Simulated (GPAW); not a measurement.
# ScI3 monolayer in an electric field, part 2 of 2

How does ScI3 monolayer screen a perpendicular field?

GPAW 26.7.0; GPAW, PAW setups; layer in a repeated cell with vacuum, relaxation of atoms and in-plane cell (the session's first sound run).

So far. Step 5 (In a field): The dipole is now -0.137 e Å, against 0.0019 in the run without a field. Step 8 (Field on): The dipole is now 0.137 e Å, against 0.0019 in the run without a field.

## 9. In a field

Level of this step: GPAW, PAW setups; slab in vacuum (GPAW).

File run.py:

```python
import json
import numpy as np
from ase import Atoms
from gpaw import GPAW, PW
from gpaw.external import ConstantElectricField

slab = Atoms(
    ['I', 'I', 'I', 'Sc', 'Sc', 'I', 'I', 'I'],
    positions=[
        [4.71916, -0.00000, 8.00000],
        [-2.35958, 4.08691, 8.00000],
        [1.31474, 2.27719, 8.00000],
        [-0.00000, 4.24274, 9.68137],
        [3.67432, 2.12137, 9.68137],
        [2.62948, 0.00000, 11.36274],
        [-1.31474, 2.27719, 11.36274],
        [2.35958, 4.08691, 11.36274]],
    cell=[[7.34864, -0.0, 0.0], [-3.67432, 6.36411, 0.0], [0.0, 0.0, 19.3627]],
    pbc=[True, True, False])

slab.calc = GPAW(mode=PW(400), xc='PBE', kpts={'size': (6, 6, 1), 'gamma': True},
                 occupations={'name': 'fermi-dirac', 'width': 0.05}, nbands='160%',
                 convergence={'density': 1e-05}, maxiter=200,
                 poissonsolver={'dipolelayer': 'xy'},
                 external=ConstantElectricField(0.2, [0, 0, 1]),
                 symmetry={'tolerance': 1e-3}, txt='slab.txt')
result = {}
energy = slab.get_potential_energy()
fermi = slab.calc.get_fermi_level()
v = slab.calc.get_electrostatic_potential().mean((0, 1)) - fermi
n = slab.calc.get_pseudo_density().mean((0, 1))
L = slab.cell[2, 2]
z = np.arange(len(v)) * L / len(v)
low, high = slab.positions[:, 2].min(), slab.positions[:, 2].max()
below, above = np.interp([low - 5.8, high + 5.8], z, v)
slopes = [np.interp(x, z, np.gradient(v, z)) for x in (low - 5.8, high + 5.8)]
eps = np.array([[slab.calc.get_eigenvalues(k, s) for k in range(len(slab.calc.get_ibz_k_points()))]
                for s in range(slab.calc.get_number_of_spins())]) - fermi
top, bottom = eps[eps < 0].max(), eps[eps > 0].min()
dipole = slab.get_dipole_moment()[2]
print(f'energy {energy:.4f} eV, Fermi level {fermi:.4f} eV, dipole {dipole:.5f} e A')
print(f'potential 5.8 A off the faces, from the Fermi level: lower {below:.4f} eV, upper {above:.4f} eV')
print(f'slope of the potential there: lower {slopes[0]:.5f}, upper {slopes[1]:.5f} eV/A')
print(f'nearest levels on the mesh: {top:.4f} and {bottom:.4f} eV')
print('magnetic moment', round(slab.get_magnetic_moment(), 3))
result.update(energy=energy, fermi=fermi, dipole=dipole, below=below, above=above, slopes=slopes, edges=[top, bottom],
              z=z.tolist(), v=v.tolist(), n=n.tolist(), positions=slab.positions.tolist(),
              forces=slab.get_forces(apply_constraint=False).tolist(), moments=slab.get_magnetic_moments().tolist())
json.dump(result, open('result.json', 'w'))
```

Command:

```sh
$ OMP_NUM_THREADS=1 OPENBLAS_NUM_THREADS=1 python run.py
```

Output:

```text
energy -28.5253 eV, Fermi level -2.3311 eV, dipole 0.27379 e A
potential 5.8 A off the faces, from the Fermi level: lower 5.7747 eV, upper 4.7154 eV
slope of the potential there: lower -0.00004, upper 0.00003 eV/A
nearest levels on the mesh: -1.0926 and 1.1645 eV
magnetic moment 0.0
```

Elapsed: 5.6 min, on 1 thread of Arm Neoverse V2, shared host; peak memory 0.74 GiB.

The dipole is now 0.274 e Å, against 0.0019 in the run without a field.

## 10. In a field

run.py: that of step 9 with these lines changed.

```diff
@@ -24,3 +24,3 @@
                  poissonsolver={'dipolelayer': 'xy'},
-                 external=ConstantElectricField(0.2, [0, 0, 1]),
+                 external=ConstantElectricField(0.3, [0, 0, 1]),
                  symmetry={'tolerance': 1e-3}, txt='slab.txt')
```

Output:

```text
energy -28.5595 eV, Fermi level -2.3566 eV, dipole 0.41078 e A
potential 5.8 A off the faces, from the Fermi level: lower 6.0663 eV, upper 4.4770 eV
slope of the potential there: lower -0.00004, upper 0.00003 eV/A
nearest levels on the mesh: -1.0662 and 1.1882 eV
magnetic moment 0.0
```

The job ended after 5.6 min (1 thread; peak memory 0.74 GiB).

The dipole is now 0.411 e Å, against 0.0019 in the run without a field.

## 11. The series

The members are put on one axis.

This step: induced dipole against applied field (GPAW 26.7.0).

The dipole along the normal by field:

```csv
field (V/Å),dipole along the normal (e·Å)
-0.200,-0.274
-0.100,-0.137
-0.050,-0.0684
0.000,0.00190
0.050,0.0684
0.100,0.137
0.200,0.274
0.300,0.411
```

## 12. A changed run

One more run, with changed settings.

This step: GPAW, PAW setups; slab in vacuum (GPAW 26.7.0).

run.py: that of step 10 with these lines changed.

```diff
@@ -4,3 +4,2 @@
 from gpaw import GPAW, PW
-from gpaw.external import ConstantElectricField
 
@@ -20,7 +19,6 @@
 
-slab.calc = GPAW(mode=PW(400), xc='PBE', kpts={'size': (6, 6, 1), 'gamma': True},
+slab.calc = GPAW(mode=PW(400), xc='pbe96', kpts={'size': (6, 6, 1), 'gamma': True},
                  occupations={'name': 'fermi-dirac', 'width': 0.05}, nbands='160%',
-                 convergence={'density': 1e-05}, maxiter=200,
+                 convergence={'density': 1e-05}, maxiter=100,
                  poissonsolver={'dipolelayer': 'xy'},
-                 external=ConstantElectricField(0.3, [0, 0, 1]),
                  symmetry={'tolerance': 1e-3}, txt='slab.txt')
```

Output:

```text
NameError: Unknown functional: pbe96.
```

Wall time 0.65 s (1 thread); peak memory 0.1 GiB.

The program refused the input before any cycle.

The program's message: “NameError: Unknown functional: pbe96.”

The change that led to it: xc = "pbe96".

## 13. What came out

```
work function, upper and lower face (Fermi level placed in the gap by the smearing) : 5.249 and 5.254 eV
ionisation energy from the upper face (highest filled level on the mesh)            : 6.33 eV
electron affinity from the upper face (lowest empty Kohn-Sham level on the mesh)    : 4.08 eV
dipole along the normal                                                             : 0.0019 e Å, near the numerical noise
induced dipole per field                                                            : 1.37 e Å per V/Å
out-of-plane polarisability per area, α/(ε0 A)                                      : 5.30 Å
```

In words: The field induces 1.37 e Å per V/Å, a polarisable thickness α/(ε0 A) of 5.30 Å beside 3.36 Å between the outermost nuclei. A perfect conductor would give the distance between its two image planes; a dielectric of thickness t gives t(1 - 1/ε). The levels nearest the Fermi level on the mesh lie 2.26 eV apart, so the slab is gapped there: the smearing puts the Fermi level inside the gap, and from either face the ionisation energy is the work function plus 1.1 eV. Both are Kohn-Sham levels on the mesh, and semilocal gaps are too small, so the affinity tends to come out too large and the ionisation energy too small. The induced dipole is linear in the field over this range. The starting lattice was a guess from atomic radii; the relaxation moved it by -4 %. With elements this heavy, spin-orbit coupling can move band edges by tenths of an eV. The small printed dipole stands for a step of -7.4 meV from the lower to the upper face, and the probes find -5.4 meV; values this small are near the numerical noise of both. The layer's cell and atoms come from the relaxation; spin-orbit coupling and temperature are left out.

[Logs are printed without paths, hosts, clocks, repeated set-up lines and the standing remarks that a program may print on its own settings, such as how far it seeks lower states.]

[Hosts, paths, dates, database ids (printed as entryN), source tags and the programs' standing remarks are cut or masked in the printed files.]
